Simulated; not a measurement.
# What other settings do to the phonons of (BP)1(AlN)3 [001] superlattice, started as zinc blende, part 2 of 2

Which inputs matter for the phonons of (BP)1(AlN)3 [001] superlattice, started as zinc blende, and which break the run?

DFT PBEsol, scalar-relativistic, plane waves, PAW.

So far. Step 2 (Zone-centre response): Before it was imposed, the acoustic sum rule was missed by 5.0e-5 eV/Å². Small misses are needed for a sound result but don't prove that mesh and cutoff are converged. The lowest optical mode is real, 88.0 cm⁻¹.

The structure was built from a prototype and need not be the compound's stable phase.

### Step 4. Test: Methfessel-Paxton smearing 0.05 eV

The change under test: Methfessel-Paxton smearing 0.05 eV. Smearing changes how the states near the Fermi level or the gap screen a displacement. Against the base run the input also has a 2×2×1 q mesh.

File input.yaml:

```yaml
crystal:
  lattice:
    - [2.2346791378, 2.2346791378, 0.0]
    - [-2.1392978811, 2.1392978811, 0.0]
    - [0.0, 0.0, 9.1284371173]
  atoms:
    - { symbol: Al, position: [0.5, 0.5, 0.2798809581] }
    - { symbol: Al, position: [0.0, 0.0, 0.5158882914] }
    - { symbol: Al, position: [0.5, 0.5, 0.7559599116] }
    - { symbol: B, position: [0.0, 0.0, -0.0364157071] }
    - { symbol: "N", position: [0.0, 0.5, 0.3922441351] }
    - { symbol: "N", position: [0.5, 1.0, 0.6325158272] }
    - { symbol: "N", position: [0.0, 0.5, 0.8712833514] }
    - { symbol: P, position: [0.5, 1.0, 0.0886432325] }
kpoints:
  mp_grid: { grid: [12, 12, 4] }
hamiltonian:
  xc: pbesol
scf:
  occupations: { method: methfessel_paxton, width: 0.05 }
output:
  eigenvalues: true
phonons:
  method: dfpt
  qmesh: [2, 2, 1]
  temperatures: { t_max: 1000, t_step: 50 }
  qpath:
    path:
      - [[0.0, 0.0, 0.0], [0.0, 0.5, 0.0], [0.5, 0.5, 0.0], [0.5, 0.0, 0.0], [0.0, 0.0, 0.0], [0.0, 0.0, -0.5], [0.0, 0.5, -0.5], [0.5, 0.5, -0.5], [0.5, 0.0, -0.5], [0.0, 0.0, -0.5]]
      - [[0.0, 0.5, 0.0], [0.0, 0.5, -0.5]]
      - [[0.5, 0.0, 0.0], [0.5, 0.0, -0.5]]
      - [[0.5, 0.5, 0.0], [0.5, 0.5, -0.5]]
    npoints: 10
```

Launch:

```bash
> dft run input.yaml --threads 8 --pin off --max-ram 14336MiB --backend cpu --events-out ev --progress --plain --runs-dir out
```

Numbers of over 12 decimals in the logs are rounded to 6 here.

What it wrote:

```text
[...]
Crystal: 8 atoms, lattice volume = 87.280 Å³
Basis set: ecut = 420 eV, 1691 PW (Γ), exchange–correlation on 48×48×128 points (8 copies of the dense FFT grid, shifted against one another)
Bands: 24, of which v1, the nominal top of the filled ones, is band 16 counted from 1 (15 counted from 0)
Symmetry: 4 space group operations
k-points: 147 of 576 (time reversal used)
[...]
SCF iter   1: F=—  HF=-3608.982805 eV  |F-HF|=—  |Δ(HF+E_count)|=         —  Δρ=1.13e-2  dr2=1.87e-1  ethr=1.77e-3  ⟨swp⟩=7.7  Hψ=21798  notcnv=0  defer=44
[...]
SCF iter  14: F=-3608.936813 eV  HF=-3608.936813 eV  |F-HF|=7.28e-12  |Δ(HF+E_count)|=  4.55e-12  S|Δr|=    0.00e0  Δρ=4.42e-8  dr2=8.97e-12  ethr=1.00e-12  ⟨swp⟩=12.1  Hψ=18090  notcnv=0
SCF 1 converged in 14 iterations: F = -3608.936813 eV  dr2 = 8.97e-12
[...]
phonons: the bands overlap, so this run is a metal and interpolates without the dipole-dipole term. If the crystal is really an insulator or semiconductor, its LO-TO splitting is missing
NSCF: frozen V_eff on 147 k-points
[...]
DFPT response loops at q = (0, 0, 0) (fractional): preconditioner auto → Kerker (q_TF=auto, 2.308 Å⁻¹) (partly filled bands, converged f_vac=0.000); β = 1.00, the filter's whole step (`scf.mixing.beta` (0.50) is not read by the response loops under this deck's `scf.mixing.preconditioner`; to damp them name `kerker` or `kerker_dos`, under which they read `scf.mixing.beta`, and type it under 1.00, their step now; both keys bind the ground state too); Broyden in place of MSR1
[...]
SCF converged after 14 iterations
[...]
Free energy (F): -3608.936813 eV
[...]
Internal energy: -3608.936613 eV  (E = F + TS)
E sigma→0 (E₀):  -3608.936763 eV
Entropy (-TS):   -0.000200 eV (-0.025 meV/atom)
Fermi energy:    10.252922 eV
[...]
--- Band table (eV; the first three rows and the last of 147) ---
  k-point 0: bands = [... 12 lower, 6.3709, 7.3002, 8.2801, 9.3002, 10.3470, 10.9516, 11.3281, 12.8226, ... 4 higher]
  k-point 1: bands = [... 12 lower, 6.3828, 6.9098, 8.2635, 9.5669, 10.3389, 10.6867, 11.5198, 12.6858, ... 4 higher]
  k-point 2: bands = [... 12 lower, 6.3593, 6.3949, 8.2468, 10.0095, 10.2309, 10.3309, 11.7428, 12.5206, ... 4 higher]
  k-point 146: bands = [... 12 lower, 4.3197, 4.3873, 4.7552, 5.1878, 10.2637, 10.9823, 11.4909, 12.4143, ... 4 higher]
--- Phonons (Γ-DFPT): 16 representative perturbations + reference (Σ response iterations 48) ---
  ASR residual: 4.693e-5 → 0.000e0 eV/Å²; symmetrization residual: 7.999e-7 eV/Å²
[...]
--- Phonons (arbitrary-q DFPT): 4 irreducible q on the 2×2×1 mesh ---
  q = [0.0000, 0.0000, 0.0000] (star 1, of the zone-centre solve; hermiticity 6.70e-8, symmetrization 1.56e-15): -0.00 -0.00 0.00 124.18 177.77 203.84 239.09 243.24 306.72 322.28 331.77 342.28 397.18 488.32 622.24 639.51 642.30 657.76 673.29 676.92 687.86 737.82 787.03 819.77
  q = [0.0000, -0.5000, 0.0000] (star 1, 16 solved perturbations in 2952 linear systems a pass and spin channel, the states on 222 of 576 k-point pairs; hermiticity 6.40e-8, symmetrization 4.25e-15): 174.28 183.21 192.14 211.16 220.61 256.63 292.89 332.89 391.06 399.34 428.43 492.90 537.72 541.41 623.78 643.55 669.01 673.83 682.18 690.30 695.89 700.66 738.88 772.45
[...]
sum rule: each row above includes the acoustic sum rule's correction from the zone centre's row sums; it moved no ω² by more than (0.88 cm⁻¹)²
  mesh force constants: q→R imaginary residual 0.00e0; ASR residual 4.693e-5 → 0.000e0 eV/Å²; symmetrization residual 5.329e-15 eV/Å²
  interpolated dispersion: 124 rows × 24 modes
  density of states and harmonic sums: on the 20×20×7 q-mesh, interpolated from the force constants of a 2×2×1 supercell (no non-analytic term)
  largest difference from the sums on the solved wave vectors: F 9.70e-2 eV, S 1.62e-4 and C_V 6.45e-5 eV/K
  zero-point energy: 0.705099 eV/cell   skipped modes (ω ≤ 0): 3   left out of the sums: 4.46e-5 of the cell's modes: C_V's classical limit lies that fraction below 3 k_B per atom; for a crystal, a wire or a layer, F and S can be off by more, and a phonons.interpolated_qmesh denser along its periods is the remedy for the sampling
```

The job ended after 4.4 min (8 threads of Arm Neoverse V2, shared host; peak memory 1.5 GiB).

Numbers from this step:

```yaml
sum_rule_residual_before_enforcement: 4.69e-5 eV/Å²
highest_optical_mode_at_the_zone_centre_no_lo_to_term: 819.8 cm⁻¹
lowest_optical_zone_centre_mode: 124.2 cm⁻¹
lowest_mode_on_the_q_mesh_acoustic_modes_at_gamma_apart: 124.2 cm⁻¹
highest_frequency_at_a_solved_wavevector_no_lo_to_term_at_gamma: 819.8 cm⁻¹
```

Frequencies (cm⁻¹) solved at each irreducible wavevector; negative means imaginary. Frequencies by wavevector, by row:

| q in reciprocal lattice units | star | mode 1 | mode 2 | mode 3 | mode 4 | mode 22 | mode 23 | mode 24 |
| --- | --- | --- | --- | --- | --- | --- | --- | --- |
| 0 0 0 | 1 | 0 | 0 | 0 | 124.2 | 737.8 | 787 | 819.8 |
| 0 -0.5 0 | 1 | 174.3 | 183.2 | 192.1 | 211.2 | 700.7 | 738.9 | 772.5 |
| -0.5 0 0 | 1 | 161.8 | 199 | 206.9 | 208.6 | 713.3 | 777.1 | 803.5 |
| -0.5 -0.5 0 | 1 | 163.2 | 242.8 | 302.1 | 317.3 | 704 | 726.3 | 732.2 |

Patterns of degenerate modes are one choice out of their space. The modes at Γ (shares of kinetic energy by element, %):

| mode | frequency (cm⁻¹) | symmetry | Al % | B % | N % | P % |
| --- | --- | --- | --- | --- | --- | --- |
| 1 | 0.0 | acoustic | 49 | 7 | 26 | 19 |
| 2 | 0.0 | acoustic | 49 | 7 | 26 | 19 |
| 3 | 0.0 | acoustic | 49 | 7 | 26 | 19 |
| 4 | 124.2 | B1 | 11 | 66 | 18 | 5 |
| 5 | 177.8 | B2 | 41 | 11 | 18 | 30 |
| 6 | 203.8 | B1 | 45 | 18 | 8 | 29 |
| 7 | 239.1 | B1 | 56 | 3 | 38 | 3 |
| 8 | 243.2 | B2 | 57 | 3 | 19 | 21 |
| 9 | 306.7 | B2 | 71 | 1 | 19 | 9 |
| 10 | 322.3 | A1 | 76 | 0 | 15 | 9 |
| 11 | 331.8 | A1 | 33 | 13 | 21 | 33 |
| 12 | 342.3 | B1 | 42 | 3 | 53 | 2 |
| 13 | 397.2 | B1 | 38 | 3 | 16 | 42 |
| 14 | 488.3 | A1 | 74 | 1 | 8 | 17 |
| 15 | 622.2 | A1 | 10 | 15 | 56 | 18 |
| 16 | 639.5 | B2 | 26 | 0 | 74 | 0 |
| 17 | 642.3 | B1 | 31 | 0 | 69 | 0 |
| 18 | 657.8 | B1 | 27 | 0 | 73 | 0 |
| 19 | 673.3 | A1 | 27 | 4 | 68 | 0 |
| 20 | 676.9 | B2 | 26 | 13 | 53 | 7 |
| 21 | 687.9 | B2 | 27 | 0 | 73 | 0 |
| 22 | 737.8 | A1 | 24 | 11 | 63 | 2 |
| 23 | 787.0 | B2 | 3 | 65 | 18 | 14 |
| 24 | 819.8 | A1 | 6 | 49 | 42 | 3 |

Displacements in mode 4 (124.2 cm⁻¹), the largest set to 1:
```
Al1 -0.10  0.10  0.00
Al2  0.13 -0.13  0.00
Al3  0.20 -0.20  0.00
B4  -1.00  1.00  0.00
N5   0.10 -0.10  0.00
N6   0.21 -0.21  0.00
N7   0.39 -0.39  0.00
P8  -0.16  0.16  0.00
```

Displacements in mode 9 (306.7 cm⁻¹), the largest set to 1:
```
Al1 -0.49 -0.49  0.00
Al2  1.00  1.00  0.00
Al3 -0.94 -0.94  0.00
B4   0.25  0.25  0.00
N5  -0.28 -0.28  0.00
N6   0.66  0.66  0.00
N7  -0.78 -0.78  0.00
P8   0.47  0.47  0.00
```

With Methfessel-Paxton smearing 0.05 eV the modes at Γ move by up to 36.2 cm⁻¹.

### Step 5. Summary of results

```yaml
highest_optical_mode_at_the_zone_centre_no_lo_to_term_base: 819 cm⁻¹
lowest_optical_zone_centre_mode_base: 88.0 cm⁻¹
highest_optical_mode_at_the_zone_centre_no_lo_to_term_methfessel_paxton_smearing_0p05_ev: 820 cm⁻¹
lowest_optical_zone_centre_mode_methfessel_paxton_smearing_0p05_ev: 124 cm⁻¹
```

**Reading.** With finite displacements in the unit cell alone the run was refused at the start: finite displacements without a supercell. With Methfessel-Paxton smearing 0.05 eV the modes at Γ move by up to 36.2 cm⁻¹. With no gap, or one that is small against the smearing, the frequencies hang on the k mesh and the smearing, most of all near Kohn anomalies. The starting cell was built on a prototype and not taken from a measurement, so the phase need not exist. These are harmonic frequencies at zero temperature: anharmonic shifts, linewidths and thermal expansion are left out.

[Logs are printed without paths, hosts, clocks, repeated set-up lines and the standing remarks that a program may print on its own settings, such as how far it seeks lower states.]

[Hosts, paths, dates, database ids (printed as entryN), source tags and the programs' standing remarks are cut or masked in the printed files.]
